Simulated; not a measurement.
# Scatterers in a linear Ir chain, part 2 of 5

Aim: how strongly do single defects scatter electrons in this chain?

DFT PBE, plane waves, PAW; relaxation of a chain's period (the session's first sound run).

So far. Step 2 (Relaxing the period): The cell's length comes to 2.283 Å with an absolute moment of 0.65 μB a cell. That is -13 % against the start, more than a small adjustment.

## 3. The wire at its relaxed period

This step: DFT PBE, plane waves, PAW; channels and complex bands of a perfect chain.

At the relaxed period the Bloch states of the perfect chain are found at each energy: those that move forward count the open channels, and those that decay describe how a disturbance dies away inside the wire itself. An energy step of 0.035 eV is under the 0.039 eV that the program asks for its thermal average at 300 K.

Input file input.yaml:

```yaml
crystal:
  lattice:
    - [7.5, 0.0, 0.0]
    - [0.0, 7.5, 0.0]
    - [0.0, 0.0, 2.2830004037]
  atoms:
    - { symbol: Ir, position: [0.5, 0.5, 0.0], spin: 0.46 }
magnetization:
  spin_polarized: true
kpoints:
  mp_grid: { grid: [1, 1, 36] }
scf:
  occupations: { method: fermi_dirac, width: 0.05 }
hamiltonian:
  xc: pbe
output:
  transmission:
    e_range: [-2, 2]
    de: 0.035
    kmesh: [1, 1]
    reduced_basis: true
    leads: [[0, 0]]
```

Launch:

```sh
> dft run input.yaml --threads 4 --pin off --max-ram 8192MiB --backend cpu --events-out ev --progress --plain --runs-dir out
```

Numbers of over 12 decimals in the logs are rounded to 6 here.

The program printed:

```text
[...]
Crystal: 1 atoms, lattice volume = 128.419 Å³
Basis set: ecut = 420 eV, 2511 PW (Γ)
Bands: 13, of which v1, the nominal top of the filled ones, is band 9 counted from 1 (8 counted from 0)
Symmetry: 16 space group operations
[...]
k-points: 19 of 36
[...]
Starting moments: Σ|m| = 0.46 μB on 1 of 1 site
[...]
SCF iter  10: F=-11931.508700 eV  HF=-11931.508700 eV  |F-HF|=1.27e-11  |Δ(HF+E_count)|=  3.64e-10  Δρ=1.11e-7 (↑3.56e-8 ↓1.11e-7)  dr2=7.49e-12  dr2_m=4.52e-12  M=0.663 μB ∫|m|=0.666 μB  ethr=3.98e-12  ⟨swp⟩=1.6  Hψ=1423  notcnv=0
SCF 1 converged in 10 iterations: F = -11931.508700 eV  dr2 = 7.49e-12
[...]
transmission: 6 of 36 steps passed
transmission: 9 of 36 steps passed
[...]
transmission: 36 of 36 steps passed
SCF converged after 10 iterations
Magnetization: 0.6633 μB (8.8316 up, 8.1684 down)
Absolute magnetization: 0.6662 μB (∫|ρ↑−ρ↓|, with the PAW one-centre terms)
[...]
Per-site moments (μB) at R_I (Å): [(0.483457, 0.941738)]
Free energy (F): -11931.508700 eV
[...]
Internal energy: -11931.492685 eV  (E = F + TS)
E sigma→0 (E₀):  -11931.500693 eV
Entropy (-TS):   -0.016015 eV (-16.015 meV/atom)
Fermi energy:    -2.308318 eV
[...]
--- Band table (eV; the first three rows and the last of 38) ---
  k-point 0 ↑: bands = [... 5 lower, -4.5959, -4.1387, -4.1336, -0.3685, -0.3685, 0.6953, 0.6953, 2.8597]
  k-point 1 ↑: bands = [... 5 lower, -4.5786, -4.1287, -4.1237, -0.5526, -0.5526, 0.8458, 0.8458, 2.8812]
  k-point 2 ↑: bands = [... 5 lower, -4.5270, -4.0989, -4.0939, -0.9542, -0.9542, 1.1509, 1.1509, 2.9459]
  k-point 18 ↓: bands = [... 5 lower, -6.6007, -2.0408, -2.0391, -1.1515, 3.1994, 8.1830, 8.1830, 8.3230]
--- Transmission ---
  basis      : 497 plane waves across, 3 finite elements along
  points     : 1, standing for a mesh of 1 x 1
  filling    : by the input's occupations and mesh, since the crystals that have channels conduct as metals do. If one of these is a semiconductor, that mesh has misplaced its level
  energies   : 115 from -2.000000 to 1.990000 eV about the Fermi level, 0.035000 eV apart; the leads are filled to 0.000000 eV, and channels, transmission and decay are at -0.005000 eV
  crystal 0  : Ir1, at the sites [0, 0], period 2.2830 Å: whole cells are its period
    offset         : up to 0.0000 Å between an atom of the period and one for which it stands
    filled         : 5.9 meV over the level at which it is neutral
    channels       : 4.000000e0 up, 6.000000e0 down
    conductance    : 6.8872e14 S/m² at 300 K; may be off by some 0.0 % by where its bands' edges are placed, 0.0 % from the distance to neutral
```

Run time: 15 s. Hardware: 4 threads of Arm Neoverse V1, shared host; peak memory 0.42 GiB.

Reading the cycles: dr2 is the Hartree energy of the density residual (eV), the measure of convergence; HF is the Harris–Foulkes estimate of the energy, which meets the free energy F at convergence.

Numbers from this step:

```
energy at zero smearing                                   : -11931.5007 eV
total moment                                              : 0.6633 μB
absolute moment                                           : 0.6662 μB
channels at the energy nearest the Fermi level, spin up   : 4
channels at the energy nearest the Fermi level, spin down : 6
conductance of the lead as this run defines it            : 5.000 G₀
band gap                                                  : 0 eV
```

The open channels of the lead by energy, zero at the Fermi level:

| energy (eV) | spin up | spin down |
| --- | --- | --- |
| -2.00 | 4 | 3 |
| -1.90 | 4 | 4 |
| -1.79 | 6 | 4 |
| -1.69 | 6 | 4 |
| -1.58 | 6 | 4 |
| -1.48 | 6 | 4 |
| -1.37 | 6 | 4 |
| -1.23 | 6 | 6 |
| -1.12 | 6 | 6 |
| -1.02 | 6 | 6 |
| -0.92 | 6 | 6 |
| -0.81 | 6 | 6 |
| -0.70 | 6 | 6 |
| -0.60 | 6 | 6 |
| -0.49 | 6 | 6 |
| -0.39 | 6 | 6 |
| -0.28 | 4 | 6 |
| -0.18 | 4 | 6 |
| -0.07 | 4 | 6 |
| -0.01 | 4 | 6 |
| 0.07 | 4 | 6 |
| 0.17 | 4 | 6 |
| 0.28 | 4 | 4 |
| 0.38 | 4 | 4 |
| 0.48 | 4 | 4 |
| 0.59 | 4 | 4 |
| 0.69 | 3 | 4 |
| 0.80 | 3 | 4 |
| 0.91 | 3 | 4 |
| 1.01 | 3 | 4 |
| 1.11 | 3 | 4 |
| 1.22 | 3 | 3 |
| 1.36 | 3 | 3 |
| 1.47 | 3 | 3 |
| 1.57 | 3 | 3 |
| 1.68 | 3 | 3 |
| 1.78 | 3 | 3 |
| 1.89 | 3 | 3 |
| 1.99 | 1 | 3 |

Spin up; the slowest values at each energy, most degenerate partners merged, listed up to 1.5 1/Å. Table of Im kz of the slowest decaying states by energy, zero at the Fermi level:

| energy (eV) | decay 1 (Å⁻¹) | decay 2 (Å⁻¹) | decay 3 (Å⁻¹) | decay 4 (Å⁻¹) |
| --- | --- | --- | --- | --- |
| -2.000 | 0.310 | 0.315 | 1.35 | 1.39 |
| -1.790 | 1.33 | 1.37 | - | - |
| -1.615 | 1.31 | 1.35 | 1.50 | - |
| -1.405 | 1.29 | 1.33 | 1.48 | - |
| -1.195 | 1.27 | 1.31 | 1.46 | - |
| -0.985 | 1.25 | 1.29 | 1.44 | - |
| -0.810 | 1.23 | 1.27 | 1.42 | - |
| -0.600 | 1.21 | 1.25 | 1.40 | - |
| -0.390 | 1.19 | 1.22 | 1.38 | - |
| -0.215 | 0.202 | 0.202 | 1.17 | 1.20 |
| -0.005 | 0.349 | 0.349 | 1.14 | 1.18 |
| 0.205 | 0.441 | 0.441 | 1.12 | 1.16 |
| 0.415 | 0.510 | 0.511 | 1.10 | 1.13 |
| 0.590 | 0.557 | 0.557 | 1.08 | 1.11 |
| 0.800 | 0.130 | 0.605 | 0.605 | 1.05 |
| 1.010 | 0.218 | 0.645 | 0.645 | 1.03 |
| 1.185 | 0.267 | 0.674 | 0.675 | 1.01 |
| 1.395 | 0.312 | 0.706 | 0.706 | 0.979 |
| 1.605 | 0.348 | 0.733 | 0.733 | 0.953 |
| 1.815 | 0.379 | 0.758 | 0.758 | 0.926 |

Spin down; the slowest values at each energy, most degenerate partners merged, listed up to 1.5 1/Å. Im kz of the slowest decaying states against energy, zero at the Fermi level:

| energy (eV) | decay 1 (Å⁻¹) | decay 2 (Å⁻¹) | decay 3 (Å⁻¹) | decay 4 (Å⁻¹) |
| --- | --- | --- | --- | --- |
| -2.0000 | 0.120 | 0.593 | 0.597 | 1.36 |
| -1.7550 | 0.481 | 0.487 | 1.34 | 1.37 |
| -1.5100 | 0.324 | 0.331 | 1.31 | 1.34 |
| -1.2650 | 1.29 | 1.32 | 1.47 | - |
| -0.9850 | 1.26 | 1.29 | 1.44 | - |
| -0.7400 | 1.23 | 1.26 | 1.42 | - |
| -0.4950 | 1.21 | 1.24 | 1.40 | - |
| -0.2500 | 1.18 | 1.21 | 1.37 | - |
| -0.0050 | 1.15 | 1.18 | 1.35 | - |
| 0.2400 | 1.13 | 1.16 | 1.32 | 1.50 |
| 0.4850 | 0.289 | 0.290 | 1.10 | 1.13 |
| 0.7650 | 0.423 | 0.423 | 1.07 | 1.09 |
| 1.0100 | 0.503 | 0.503 | 1.04 | 1.06 |
| 1.2550 | 0.120 | 0.564 | 0.564 | 1.01 |
| 1.5000 | 0.219 | 0.614 | 0.614 | 0.976 |
| 1.7450 | 0.280 | 0.656 | 0.656 | 0.944 |

By hand: the program gives 6.8872 × 10^14 S/m² over the cell's cross-section of 56.25 Å² = 5.625 × 10^-19 m², so one cell conducts 3.874 × 10^-4 S. Divided by G0 = 2e²/h = 7.748 × 10^-5 S this is 5.00 G0, a resistance of 2.58 kΩ.

At the computed energy nearest the Fermi level there are 4 spin-up and 6 spin-down channels, and the thermal average gives 5.00 G₀.

## 4. Transmission between the leads

This step: DFT PBE, plane waves, PAW; transmission of a junction in a chain.

System of this step: linear Ir chain, one atom moved sideways, not relaxed. The cell holds 12 atoms: 12 Ir. Cell: a = 7.500 Å, b = 7.500 Å, c = 27.396 Å, α = 90.0°, β = 90.0°, γ = 90.0°. Regions: held atoms, 8 atoms (8 Ir); free atoms, 4 atoms (4 Ir). Vacuum lies along a and b. The structure's axis is c.

The cell is now read as a scatterer between two semi-infinite leads, named by two sites one period apart. The scattering states in its self-consistent potential are matched to the leads' states at each energy. One point across is taken, as for a wire in vacuum.

Input file input.yaml:

```yaml
crystal:
  lattice:
    - [7.5, 0.0, 0.0]
    - [0.0, 7.5, 0.0]
    - [0.0, 0.0, 27.3960048445]
  atoms:
    - { symbol: Ir, position: [0.5, 0.5, 0.0], spin: 0.46 }
    - { symbol: Ir, position: [0.5, 0.5, 0.083333333], spin: 0.46 }
    - { symbol: Ir, position: [0.5, 0.5, 0.166666667], spin: 0.46 }
    - { symbol: Ir, position: [0.5, 0.5, 0.25], spin: 0.46 }
    - { symbol: Ir, position: [0.5, 0.5, 0.333333333], spin: 0.46 }
    - { symbol: Ir, position: [0.5, 0.5, 0.416666667], spin: 0.46 }
    - { symbol: Ir, position: [0.66, 0.5, 0.5], spin: 0.46 }
    - { symbol: Ir, position: [0.5, 0.5, 0.583333333], spin: 0.46 }
    - { symbol: Ir, position: [0.5, 0.5, 0.666666667], spin: 0.46 }
    - { symbol: Ir, position: [0.5, 0.5, 0.75], spin: 0.46 }
    - { symbol: Ir, position: [0.5, 0.5, 0.833333333], spin: 0.46 }
    - { symbol: Ir, position: [0.5, 0.5, 0.916666667], spin: 0.46 }
magnetization:
  spin_polarized: true
kpoints:
  mp_grid: { grid: [1, 1, 5] }
scf:
  occupations: { method: fermi_dirac, width: 0.05 }
hamiltonian:
  xc: pbe
output:
  transmission:
    e_range: [-2, 2]
    de: 0.035
    kmesh: [1, 1]
    reduced_basis: true
    leads: [[11, 0]]
  dos: { projected: true, e_range: [-4, 3] }
  write_potential: true
  write_density: true
  volumetric_format: npy
  elf: true
```

The program printed:

```text
[...]
Crystal: 12 atoms, lattice volume = 1541.025 Å³
Basis set: ecut = 420 eV, 30211 PW (Γ)
Bands: 126, of which v1, the nominal top of the filled ones, is band 102 counted from 1 (101 counted from 0)
Symmetry: 4 space group operations
[...]
k-points: 3 of 5
[...]
Starting moments: Σ|m| = 5.52 μB on 12 of 12 sites
[...]
SCF iter  14: F=-143177.920164 eV  HF=-143177.920164 eV  |F-HF|=4.13e-9  |Δ(HF+E_count)|=   3.14e-9  Δρ=5.24e-7 (↑3.26e-7 ↓5.24e-7)  dr2=8.49e-9  dr2_m=1.62e-9  M=8.307 μB ∫|m|=8.485 μB  ethr=2.94e-11  ⟨swp⟩=12.5  Hψ=2663  notcnv=0
SCF 1 converged in 14 iterations: F = -143177.920164 eV  dr2 = 8.49e-9
[...]
transmission: 68 of 408 steps passed
transmission: 102 of 408 steps passed
[...]
transmission: 408 of 408 steps passed
WARN: The output density's exchange-correlation potential varies sharply where the density is thin. Do not read a vacuum level from v_tot or v_xc, or from such a field of the output density. On a cell that repeats whose density bears no net charge and no dipole along the vacuum's axis use v_es (v_loc + v_h of the components); under efield.dipole_correction with no amplitude use v_es + v_field, which holds any externa [...]
SCF converged after 14 iterations
Magnetization: 8.3069 μB (106.1534 up, 97.8466 down)
Absolute magnetization: 8.4781 μB (∫|ρ↑−ρ↓|, with the PAW one-centre terms)
[...]
Per-site moments (μB) at R_I (Å): [(0.293110, 0.941738), (0.500458, 0.941738), (0.617250, 0.941738), (0.374837, 0.941738), (0.319878, 0.941738), (0.583866, 0.941738), (0.973430, 1.063905), (0.583866, 0.941738), (0.319878, 0.941738), (0.374837, 0.941738), (0.617250, 0.941738), (0.500458, 0.941738)]
Free energy (F): -143177.920164 eV
[...]
Internal energy: -143177.713078 eV  (E = F + TS)
E sigma→0 (E₀):  -143177.816621 eV
Entropy (-TS):   -0.207086 eV (-17.257 meV/atom)
Fermi energy:    -2.289029 eV
[...]
--- Band table (eV; the first three rows and the last of 6) ---
  k-point 0 ↑: bands = [... 98 lower, -2.7722, -2.6908, -2.6839, -2.6162, -2.6142, -2.6097, -2.5482, -2.4550, ... 20 higher]
  k-point 1 ↑: bands = [... 98 lower, -2.7754, -2.7011, -2.6895, -2.6257, -2.6172, -2.5788, -2.5420, -2.5015, ... 20 higher]
  k-point 2 ↑: bands = [... 98 lower, -2.7386, -2.6902, -2.6655, -2.6300, -2.6222, -2.6066, -2.5537, -2.4482, ... 20 higher]
  k-point 2 ↓: bands = [... 98 lower, -2.2819, -2.2565, -2.1465, -2.1332, -2.0650, -2.0512, -2.0260, -1.8925, ... 20 higher]
--- Transmission ---
  basis      : 497 plane waves across, 34 finite elements along
  points     : 1, standing for a mesh of 1 x 1
[...]
crystal 0  : Ir1, at the sites [11, 0], period 2.2830 Å, over 25.11 Å; its Hamiltonian steps by up to 104.4 meV: too much for a lead, lay more layers or, if its atoms are ordered, name the step of that order
[...]
filled         : 0.6 meV over the level at which it is neutral
    channels       : 4.000000e0 up, 6.000000e0 down
[...]
junction   : crystal 0 to crystal 0, 0.44 to 25.56 Å
    transmission   : 1.338928e0 up, 3.506208e0 down
    error estimate : 2.411782e-4 up, 1.922457e-3 down from the reduction of the transverse basis, at the most 2.307864e-2 at -1.090000 eV
    conductance    : 3.3164e14 S/m² at 300 K (3.3136e14 on every other energy)
    error estimate : 0.1 % from the energy spacing and 0.0 % from band edges of the leads and from resonances (wavevectors taken as independent; lower de), 0.0 % from the reduction of the transverse basis, 6.5 % from the steps of its leads' Hamiltonians or their offsets (lay more layers), 0.0 % from the distance to neutral
    resistance     : 1.4138e-3 Ω µm² beyond half of each lead's own
```

Run time: 2.1 min. Hardware: 4 threads; peak memory 4 GiB.

Numbers from this step:

| Property | Result |
| --- | --- |
| energy at zero smearing | -143177.8166 eV |
| total moment | 8.307 μB |
| absolute moment | 8.478 μB |
| transmission at the energy nearest the Fermi level, spin up | 1.339 |
| transmission at the energy nearest the Fermi level, spin down | 3.506 |
| step of the lead's Hamiltonian | 104.4 meV |
| conductance of the junction | 2.408 G₀ |

The transmission by energy, zero at the Fermi level:

| energy (eV) | spin up | spin down |
| --- | --- | --- |
| -2.00 | 2.24 | 1.08 |
| -1.90 | 2.53 | 1.20 |
| -1.79 | 2.56 | 1.38 |
| -1.69 | 2.63 | 1.55 |
| -1.58 | 3.16 | 1.77 |
| -1.48 | 3.02 | 2.08 |
| -1.37 | 3.23 | 2.42 |
| -1.23 | 3.52 | 2.78 |
| -1.16 | 3.61 | 2.72 |
| -1.12 | 3.61 | 2.67 |
| -1.02 | 3.49 | 2.95 |
| -0.92 | 3.51 | 2.99 |
| -0.81 | 3.55 | 3.09 |
| -0.70 | 3.32 | 3.10 |
| -0.60 | 2.87 | 3.11 |
| -0.49 | 2.41 | 3.15 |
| -0.39 | 3.01 | 3.23 |
| -0.28 | 2.30 | 3.36 |
| -0.18 | 1.63 | 3.49 |
| -0.07 | 1.41 | 3.58 |
| -0.01 | 1.34 | 3.51 |
| 0.07 | 1.29 | 3.32 |
| 0.17 | 1.26 | 3.25 |
| 0.28 | 1.26 | 2.94 |
| 0.38 | 1.27 | 2.24 |
| 0.48 | 1.22 | 1.88 |
| 0.59 | 1.11 | 1.68 |
| 0.69 | 1.07 | 1.53 |
| 0.80 | 1.06 | 1.41 |
| 0.91 | 1.08 | 1.33 |
| 1.01 | 1.10 | 1.28 |
| 1.11 | 1.11 | 1.14 |
| 1.22 | 1.12 | 1.10 |
| 1.36 | 1.11 | 1.09 |
| 1.47 | 1.10 | 1.09 |
| 1.57 | 1.09 | 1.09 |
| 1.68 | 1.06 | 1.10 |
| 1.78 | 1.04 | 1.12 |
| 1.89 | 1.00 | 1.14 |
| 1.99 | 0.941 | 1.15 |

Open channels of the lead against energy, zero at the Fermi level:

| energy (eV) | spin up | spin down |
| --- | --- | --- |
| -2.000 | 4 | 3 |
| -1.790 | 4 | 4 |
| -1.615 | 6 | 4 |
| -1.405 | 6 | 4 |
| -1.195 | 6 | 6 |
| -0.985 | 6 | 6 |
| -0.810 | 6 | 6 |
| -0.600 | 6 | 6 |
| -0.390 | 6 | 6 |
| -0.215 | 6 | 6 |
| -0.005 | 4 | 6 |
| 0.205 | 4 | 6 |
| 0.415 | 4 | 4 |
| 0.590 | 4 | 4 |
| 0.800 | 4 | 4 |
| 1.010 | 3 | 4 |
| 1.185 | 3 | 3 |
| 1.395 | 3 | 3 |
| 1.605 | 3 | 3 |
| 1.815 | 3 | 3 |

Projected DOS an atom over height of the atomic layer and energy from the Fermi level. Layers: Ir Ir Ir Ir Ir Ir Ir Ir Ir Ir Ir Ir (hydrogen named only where alone); broadened by a Gaussian of 0.15 eV, since few k-points sample the long cell.

Ten even steps from '_' (0.27 states/eV) to '@' (4.19 states/eV), each cell a mean:
```
____......______......__
____........__........__
........................
--::..::::------::::..::
==--------======--------
==========++++++========
++++++==++**##**++==++++
####**##**##%%##**##**##
********++##%%##++******
****##**++##@@##++**##**
%%####%%####@@####%%####
##******%%**%%**%%******
++********++**++********
==**++++==========++++**
..--::--..::--::..--::--
......::__::::::__::....
..__....__::::::__....__
..__..____......____..__
__....__..........__....
__....__::..__..::__....
::..__..::..__..::..__..
--..__::--::__::--::__..
```
Columns: height of the atomic layer (Å) from 0 to 25.1; rows upwards: energy from the Fermi level (eV) from -3.98 to 1.47.

Site moment by atom:

| atom | site moment (μB) |
| --- | --- |
| Ir1 | 0.293 |
| Ir2 | 0.500 |
| Ir3 | 0.617 |
| Ir4 | 0.375 |
| Ir5 | 0.320 |
| Ir6 | 0.584 |
| Ir7 | 0.973 |
| Ir8 | 0.584 |
| Ir9 | 0.320 |
| Ir10 | 0.375 |
| Ir11 | 0.617 |
| Ir12 | 0.500 |

Spin density in the ca plane at fractional y = 0.500, with atoms of Ir within 0.2 Å of it.

Values in e/Å³, 11 rows by 16 columns, each cell a mean:
```
0.00 0.00 0.00 0.00 0.00 0.00 0.00 0.00 0.00 0.00 0.00 0.00 0.00 0.00 0.00 0.00
0.00 0.00 0.02 0.01 0.00 0.00 0.00 0.00 0.00 0.00 0.00 0.00 0.00 0.00 0.00 0.00
0.00 0.02 0.13 0.03 0.00 0.00 0.00 0.00 0.00 0.00 0.00 0.00 0.00 0.00 0.00 0.00
0.02 0.06 0.26 0.10 0.01 0.01 0.01 0.01 0.01 0.02 0.00 0.04 0.01 0.03 0.02 0.01
0.14 0.02 0.16 0.03 0.12 0.06 0.05 0.06 0.02 0.12 0.01 0.18 0.03 0.12 0.06 0.04
0.16 0.01 0.01 0.00 0.15 0.08 0.02 0.05 0.00 0.07 0.02 0.16 0.04 0.11 0.05 0.00
0.11 0.01 0.00 0.00 0.10 0.04 0.03 0.07 0.02 0.10 0.01 0.15 0.02 0.10 0.05 0.03
0.02 0.00 0.00 0.00 0.01 0.01 0.01 0.01 0.00 0.01 0.00 0.02 0.00 0.01 0.01 0.00
0.00 0.00 0.00 0.00 0.00 0.00 0.00 0.00 0.00 0.00 0.00 0.00 0.00 0.00 0.00 0.00
0.00 0.00 0.00 0.00 0.00 0.00 0.00 0.00 0.00 0.00 0.00 0.00 0.00 0.00 0.00 0.00
0.00 0.00 0.00 0.00 0.00 0.00 0.00 0.00 0.00 0.00 0.00 0.00 0.00 0.00 0.00 0.00
```
Columns run along c (16.0 Å, from fractional 0.42 to 1.00 of the cell), rows up along a (7.5 Å). Atoms in or near the plane, at fractional coordinates: Ir at (0.42, 0.50), Ir at (0.50, 0.66), Ir at (0.58, 0.50), Ir at (0.67, 0.50), Ir at (0.75, 0.50), Ir at (0.83, 0.50), Ir at (0.92, 0.50).

ELF in the ca plane at fractional y = 0.500, with atoms of Ir within 0.2 Å of it. It is the smooth field of the valence electrons, not physical close to the nuclei.

Ten even steps from '0' (0.00) to '9' (0.65), each cell a mean:
```
00000122110000000000000000000000000000000000
00001233210000000000000000000000000000000000
00012344321000000000000000000000000000000000
11112455421111110111111111111111111111111111
33223588632233222222222222222223222222322222
44434899953444443334443334333344433334444433
55555977964555555445444445444445444444545544
77555899855567655467655467645457754557755546
99755688655799865699964599965589975579985579
68955555554986965796974796885696895597796588
89944555544898965798975698975598985589995589
99632333323699745589755579855579965469965558
55432111123455444456545555545545545445545545
44421000012344334444444444444444444444444444
33321000012333222333333333333333333233333333
22110000001122111122211122211122211112221112
11000000000011000011100001000001100001100001
00000000000000000000000000000000000000000000
00000000000000000000000000000000000000000000
00000011000000000000000000000000000000000000
```
Columns run along c (16.0 Å, from fractional 0.42 to 1.00 of the cell), rows up along a (7.5 Å). Atoms in or near the plane, at fractional coordinates: Ir at (0.42, 0.50), Ir at (0.50, 0.66), Ir at (0.58, 0.50), Ir at (0.67, 0.50), Ir at (0.75, 0.50), Ir at (0.83, 0.50), Ir at (0.92, 0.50).

Electrostatic potential energy in the ca plane at fractional y = 0.500, with atoms of Ir within 0.2 Å of it. With pseudopotentials it is smooth inside the atoms' cores, unlike the true potential.

Ten even steps from '0' (-71 eV) to '9' (4 eV), each cell a mean:
```
99999999999999999999999999999999999999999999
99999999999999999999999999999999999999999999
99999999999999999999999999999999999999999999
99999988899999999999999999999999999999999999
99998644689999999999999999999999999999999999
99997300379999999999999999999999999999999999
89986100168998999998999998999998899998899999
56787300268765789865689865688875578875578876
11478644688411268520258620157731147741137741
00268988997200047300037400036510026610015620
00379999997300157400047510037610026620026730
33689999998633478743478743468853368863358863
77899999999887899987899987889987889987789988
99999999999999999999999999999999999999999999
99999999999999999999999999999999999999999999
99999999999999999999999999999999999999999999
99999999999999999999999999999999999999999999
99999999999999999999999999999999999999999999
99999999999999999999999999999999999999999999
99999999999999999999999999999999999999999999
```
Columns run along c (16.0 Å, from fractional 0.42 to 1.00 of the cell; values clipped at the 3rd and 97th percentile), rows up along a (7.5 Å). Atoms in or near the plane, at fractional coordinates: Ir at (0.42, 0.50), Ir at (0.50, 0.66), Ir at (0.58, 0.50), Ir at (0.67, 0.50), Ir at (0.75, 0.50), Ir at (0.83, 0.50), Ir at (0.92, 0.50).

By hand: the program gives 3.3164 × 10^14 S/m² over the cell's cross-section of 56.25 Å² = 5.625 × 10^-19 m², so one cell conducts 1.865 × 10^-4 S. Divided by G0 = 2e²/h = 7.748 × 10^-5 S this is 2.41 G0, a resistance of 5.36 kΩ.

The conductance is 2.41 G₀, with 4 spin-up and 6 spin-down channels open in the lead. The lead's Hamiltonian steps by 104.4 meV, which the program calls too much for a lead. The largest term of the program's error estimate is 6 %.

[end of part 2 of 5]

[Logs are printed without paths, hosts, clocks, repeated set-up lines and the standing remarks that a program may print on its own settings, such as how far it seeks lower states.]

[Hosts, paths, dates, database ids (printed as entryN), source tags and the programs' standing remarks are cut or masked in the printed files.]
